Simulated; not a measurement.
# TiO2 monolayer (2H): optical mode 5 A2'' against strain, fitted and tested on a withheld row

System: TiO2 monolayer (2H), 1 Ti and 2 O in the cell. From the study “TiO2 monolayer (2H): modes against uniaxial strain along a, the zigzag direction, with the width clamped”.

Method: DFT PBE, scalar-relativistic, plane waves, PAW; PAW set soft_1. Settings shared by all rows: cutoff 420 eV. The width is clamped, so the contraction across the strain that a free sheet shows is left out. These are harmonic frequencies at zero temperature: anharmonic shifts, linewidths and thermal expansion are left out. The starting cell was built on a prototype and not taken from a measurement. Only the zone centre was solved, so an instability at another wavevector cannot show here. In a sheet the LO-TO splitting vanishes at the zone centre, so no such term is missing here.

Optical modes are counted from below at rest and tracked from member to member by their patterns, and modes that stay within 0.3 cm⁻¹ of each other stand once; imaginary frequencies occur in the series; the cell is clamped and the atoms are relaxed.

Results; the value marked ? is withheld:

```
strain (%)  optical mode 5 A2'' (cm⁻¹)
        -3                      631.38
        -2                      621.86
        -1                      612.48
         0                      603.30
         1                      594.39
         2                           ?
         3                      577.60
         4                      569.86
         5                      562.64
```

**Question.** Fit the rows given and predict the optical mode 5 A2'' at strain = 2 %.

**Law.** A mode that keeps its pattern shifts smoothly with strain, linearly at first; a cubic holds the slope and its change. In symbols, ω = c0 + c1 x + c2 x² + c3 x³, x in %, with optical mode 5 A2'' in cm⁻¹.

**Fit.** Least squares on 8 rows gives c0 = 603.301, c1 = -9.0583, c2 = 0.13214 and c3 = 0.010604.

```
strain (%)  computed      fit  computed − fit
        -3    631.38  631.379           0.001
        -2    621.86  621.861          -0.001
        -1    612.48  612.481          -0.001
         0    603.30  603.301          -0.001
         1    594.39  594.385           0.005
         3    577.60  577.602          -0.002
         4    569.86  569.861          -0.001
         5    562.64  562.639           0.001
```

At zero strain the mode shifts by -9.06 cm⁻¹, or -1.5 %, for each percent of strain.

**Prediction.** At strain = 2 % the law predicts 585.798 cm⁻¹. The computed value is 585.80 cm⁻¹, within one unit of its last digit of the prediction. The row lies between fitted rows, so this is an interpolation. The miss is of the size of the rounding of the printed values.

Wall times in the study that this comes from, which may hold more runs than are used here (PBE, TiO2, 3 atoms, cutoff 420 eV), all on 4 threads of Arm Neoverse N1, shared host:

| run | k-mesh | runs | wall time |
| --- | --- | --- | --- |
| cell relaxation | 9×9×1 | 1 | 22 s |
| cell relaxation | 12×12×1 | 2 | 10 to 13 s each |
| DFPT phonons | 12×12×1 | 9 | 49 to 77 s each |
| relaxation of atoms | 12×12×1 | 8 | 31 to 43 s each |

[Logs are printed without paths, hosts, clocks, repeated set-up lines and the standing remarks that a program may print on its own settings, such as how far it seeks lower states.]

[Hosts, paths, dates, database ids (printed as entryN), source tags and the programs' standing remarks are cut or masked in the printed files.]
